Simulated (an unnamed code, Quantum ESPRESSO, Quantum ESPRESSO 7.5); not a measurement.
# Complex bands of CsBr, caesium chloride type, lattice constant set to 4.443 Å

How good a tunnel barrier is CsBr, caesium chloride type, lattice constant set to 4.443 Å?

Calculated with Quantum ESPRESSO 7.5; plane-wave DFT, LDA, GBRV ultrasoft pseudopotentials (cross-check by the unnamed code with PAW datasets).

The structure was built from a prototype and need not be the compound's stable phase.

### Step 1. Set-up

Symmetry: Pm-3m, No. 221, cubic system. The conventional cell has a = 4.443 Å, b = 4.443 Å, c = 4.443 Å, α = 90.00°, β = 90.00°, γ = 90.00°. Cs has 8 Br at 3.85 Å nearest. Nearest to Br lie 8 Cs at 3.85 Å. Farther neighbours and most contacts between anions are not listed.

### Step 2. SCF with pw.x

pwcond needs a cell whose third axis lies along the current and stands perpendicular to the other two.

scf.in

```
&control
  prefix = 'scf'
  outdir = './out'
  pseudo_dir = './pseudo'
  calculation = 'scf'
  tprnfor = .true.
/
&system
  ibrav = 0
  nat = 2
  ntyp = 2
  ecutwfc = 40
  ecutrho = 200
  occupations = 'fixed'
  nbnd = 12
/
&electrons
  conv_thr = 1e-09
  mixing_beta = 0.6
  electron_maxstep = 120
/
ATOMIC_SPECIES
  Cs  132.9055  cs_lda_v1.uspp.F.UPF
  Br  79.9040  br_lda_v1.4.uspp.F.UPF
CELL_PARAMETERS angstrom
  4.44300000000000 0.00000000000000 0.00000000000000
  0.00000000000000 4.44300000000000 0.00000000000000
  0.00000000000000 0.00000000000000 4.44300000000000
ATOMIC_POSITIONS crystal
  Cs  0.000000000000 0.000000000000 0.000000000000
  Br  0.500000000000 0.500000000000 0.500000000000
K_POINTS automatic
  6 6 6 0 0 0
```

Launch:

```sh
> OMP_NUM_THREADS=1 mpirun -n 2 pw.x -nk 2 -in scf.in > scf.out
```

The log of the run:

```text
Program PWSCF v.7.5 starts
[citation notice left out]

     Parallel version (MPI & OpenMP), running on       2 processor cores
     Number of MPI processes:                 2
     Threads/MPI process:                     1

     MPI processes distributed on     1 nodes
[...]
Current dimensions of program PWSCF are:
     Max number of different atomic species (ntypx) = 10
     Max number of k-points (npk) =  40000
     Max angular momentum in pseudopotentials (lmaxx) =  4
     Message from routine setup:
     using ibrav=0 with symmetry is DISCOURAGED, use correct ibrav instead

     K-points division:     npool     =       2
     Subspace diagonalization in iterative solution of the eigenvalue problem:
     a serial algorithm will be used

     G-vector sticks info
     --------------------
     sticks:   dense  smooth     PW     G-vecs:    dense   smooth      PW
     Sum        1117     885    277                28353    20197    3407

     Using Slab Decomposition

     bravais-lattice index     =            0
     lattice parameter (alat)  =       8.3961  a.u.
     unit-cell volume          =     591.8689 (a.u.)^3
     number of atoms/cell      =            2
     number of atomic types    =            2
     number of electrons       =        16.00
     number of Kohn-Sham states=           12
     kinetic-energy cutoff     =      40.0000  Ry
     charge density cutoff     =     200.0000  Ry
     scf convergence threshold =      1.0E-09
     mixing beta               =       0.6000
     number of iterations used =            8  plain     mixing
     Exchange-correlation=  SLA  PZ   NOGX NOGC
                           (   1   1   0   0   0   0   0)

     celldm(1)=   8.396053  celldm(2)=   0.000000  celldm(3)=   0.000000
     celldm(4)=   0.000000  celldm(5)=   0.000000  celldm(6)=   0.000000

     crystal axes: (cart. coord. in units of alat)
               a(1) = (   1.000000   0.000000   0.000000 )
               a(2) = (   0.000000   1.000000   0.000000 )
               a(3) = (   0.000000   0.000000   1.000000 )

     reciprocal axes: (cart. coord. in units 2 pi/alat)
               b(1) = (  1.000000  0.000000  0.000000 )
               b(2) = (  0.000000  1.000000  0.000000 )
               b(3) = (  0.000000  0.000000  1.000000 )

     PseudoPot. # 1 for Cs read from file:
     ./pseudo/cs_lda_v1.uspp.F.UPF
     Pseudo is Ultrasoft + core correction, Zval =  9.0
     Generated by new atomic code, or converted to UPF format
     Using radial grid of  905 points,  6 beta functions with:
                l(1) =   0
                l(2) =   0
                l(3) =   1
                l(4) =   1
                l(5) =   2
                l(6) =   2
     Q(r) pseudized with  6 coefficients,  rinner =    1.500   1.500   1.500
                                                       1.500   1.500

     PseudoPot. # 2 for Br read from file:
     ./pseudo/br_lda_v1.4.uspp.F.UPF
     Pseudo is Ultrasoft + core correction, Zval =  7.0
     Generated by new atomic code, or converted to UPF format
     Using radial grid of  879 points,  6 beta functions with:
                l(1) =   0
                l(2) =   0
                l(3) =   1
                l(4) =   1
                l(5) =   2
                l(6) =   2
     Q(r) pseudized with  8 coefficients,  rinner =    1.100   1.100   1.100
                                                       1.100   1.100

     atomic species   valence    mass     pseudopotential
     Cs                9.00   132.90550     Cs( 1.00)
     Br                7.00    79.90400     Br( 1.00)

     48 Sym. Ops., with inversion, found

   Cartesian axes

     site n.     atom                  positions (alat units)
         1        Cs     tau(   1) = (   0.0000000   0.0000000   0.0000000  )
         2        Br     tau(   2) = (   0.5000000   0.5000000   0.5000000  )

     number of k points=    20
                       cart. coord. in units 2pi/alat
        k(    1) = (   0.0000000   0.0000000   0.0000000), wk =   0.0092593
        k(    2) = (   0.0000000   0.0000000   0.1666667), wk =   0.0555556
        k(    3) = (   0.0000000   0.0000000   0.3333333), wk =   0.0555556
        k(    4) = (   0.0000000   0.0000000  -0.5000000), wk =   0.0277778
        k(    5) = (   0.0000000   0.1666667   0.1666667), wk =   0.1111111
        k(    6) = (   0.0000000   0.1666667   0.3333333), wk =   0.2222222
        k(    7) = (   0.0000000   0.1666667  -0.5000000), wk =   0.1111111
        k(    8) = (   0.0000000   0.3333333   0.3333333), wk =   0.1111111
        k(    9) = (   0.0000000   0.3333333  -0.5000000), wk =   0.1111111
        k(   10) = (   0.0000000  -0.5000000  -0.5000000), wk =   0.0277778
[...]
k(   20) = (  -0.5000000  -0.5000000  -0.5000000), wk =   0.0092593

     Dense  grid:    28353 G-vectors     FFT dimensions: (  40,  40,  40)

     Smooth grid:    20197 G-vectors     FFT dimensions: (  36,  36,  36)

     Estimated max dynamical RAM per process >      66.41 MB

     Estimated total dynamical RAM >     125.90 MB

     Check: negative core charge=   -0.000001

     Initial potential from superposition of free atoms

     starting charge      15.9681, renormalised to      16.0000
     Starting wfcs are   17 randomized atomic wfcs

     total cpu time spent up to now is        1.4 secs

     per-process dynamical memory:    28.3 Mb

     Self-consistent Calculation

     iteration #  1     ecut=    40.00 Ry     beta= 0.60
     Davidson diagonalization with overlap
     ethr =  1.00E-02,  avg # of iterations =  3.2

     Threshold (ethr) on eigenvalues was too large:
     Diagonalizing with lowered threshold

     Davidson diagonalization with overlap
     ethr =  3.41E-04,  avg # of iterations =  2.6

     total cpu time spent up to now is        2.2 secs

     total energy              =    -109.82969111 Ry
     estimated scf accuracy    <       0.05270337 Ry

     iteration #  2     ecut=    40.00 Ry     beta= 0.60
[...]
total energy              =    -109.84446458 Ry
     estimated scf accuracy    <       0.00834668 Ry

     iteration #  3     ecut=    40.00 Ry     beta= 0.60
[...]
total energy              =    -109.84594651 Ry
     estimated scf accuracy    <       0.00038600 Ry

     iteration #  4     ecut=    40.00 Ry     beta= 0.60
[...]
total energy              =    -109.84596859 Ry
     estimated scf accuracy    <       0.00000447 Ry

     iteration #  5     ecut=    40.00 Ry     beta= 0.60
[...]
total energy              =    -109.84597150 Ry
     estimated scf accuracy    <       0.00000025 Ry

     iteration #  6     ecut=    40.00 Ry     beta= 0.60
[...]
total energy              =    -109.84597165 Ry
     estimated scf accuracy    <       0.00000005 Ry

     iteration #  7     ecut=    40.00 Ry     beta= 0.60
[...]
End of self-consistent calculation

          k = 0.0000 0.0000 0.0000 (  2517 PWs)   bands (ev):

   -17.9791 -10.3481  -4.5405  -4.5405  -4.5405   1.9434   1.9434   1.9434
     5.7134   6.7433   6.7433  10.6884

          k = 0.0000 0.0000 0.1667 (  2529 PWs)   bands (ev):

   -17.9706 -10.3474  -4.6301  -4.5222  -4.5222   1.5794   1.9100   1.9100
     6.3158   6.9034   7.2608  10.5117

          k = 0.0000 0.0000 0.3333 (  2517 PWs)   bands (ev):

   -17.9535 -10.3466  -4.7966  -4.4849  -4.4849   1.0167   1.8406   1.8406
     7.3252   7.5827   8.3837  10.3366

          k = 0.0000 0.0000-0.5000 (  2560 PWs)   bands (ev):

   -17.9449 -10.3466  -4.8741  -4.4660  -4.4660   0.7828   1.8047   1.8047
     7.6464   8.5064   8.8361  10.3294

          k = 0.0000 0.1667 0.1667 (  2544 PWs)   bands (ev):

   -17.9624 -10.3419  -4.6598  -4.5884  -4.5053   1.4713   1.7690   1.8952
     6.7215   7.2053   7.5940  10.1825

          k = 0.0000 0.1667 0.3333 (  2536 PWs)   bands (ev):

   -17.9457 -10.3316  -4.8200  -4.6075  -4.4711   1.1146   1.7040   1.8628
     7.4291   7.6904   8.5865   9.9346

[...]
highest occupied, lowest unoccupied level (ev):     1.9738    5.7134

!    total energy              =    -109.84597167 Ry
     estimated scf accuracy    <          1.9E-10 Ry

     The total energy is the sum of the following terms:
     one-electron contribution =      -7.69446008 Ry
     hartree contribution      =       9.82412366 Ry
     xc contribution           =     -56.00974328 Ry
     ewald contribution        =     -55.96589197 Ry

     convergence has been achieved in   7 iterations

     Forces acting on atoms (cartesian axes, Ry/au):

     atom    1 type  1   force =     0.00000000    0.00000000    0.00000000
     atom    2 type  2   force =     0.00000000    0.00000000    0.00000000

     Total force =     0.000000     Total SCF correction =     0.000000

[...]
=------------------------------------------------------------------------------=
   JOB DONE.
=------------------------------------------------------------------------------=
```

The job ended after 5.9 s (2 MPI ranks of Intel Xeon Platinum 8375C at 2.90GHz (Ice Lake), shared host; peak memory 0.15 GiB).

Numbers from this step:

```
free energy                          : -1494.5306 eV
valence top, on the run's zero       : 1.974 eV
conduction bottom, on the run's zero : 5.713 eV
gap by band count                    : 3.740 eV
```

The program's own clock; routines nest. Time by routine:

```
  routine  wall time (s)  calls
    PWSCF           5.18      1
electrons           3.61      1
  c_bands           1.92      8
  cegterg           1.49     80
    h_psi           1.43    326
     fftw            1.3   6214
 vloc_psi           1.27    326
 init_run            1.2      1
 sum_band           1.03      8
     newd           0.68      8
   hinit0           0.52      1
  wfcinit           0.31      1
      fft           0.28     51
  potinit           0.27      1
```

The run needed 7 iterations to bring the estimated error under 1e-09 Ry.

(Continued in part 2 of 3.)

[Logs are printed without paths, hosts, clocks, repeated set-up lines and the standing remarks that a program may print on its own settings, such as how far it seeks lower states.]

[Hosts, paths, dates, database ids (printed as entryN), source tags and the programs' standing remarks are cut or masked in the printed files.]

[Maps of the electrostatic potential energy from the unnamed code leave out the sawtooth potential of an applied field or a dipole correction, so their vacuum need not be flat; planar profiles and work functions include it.]
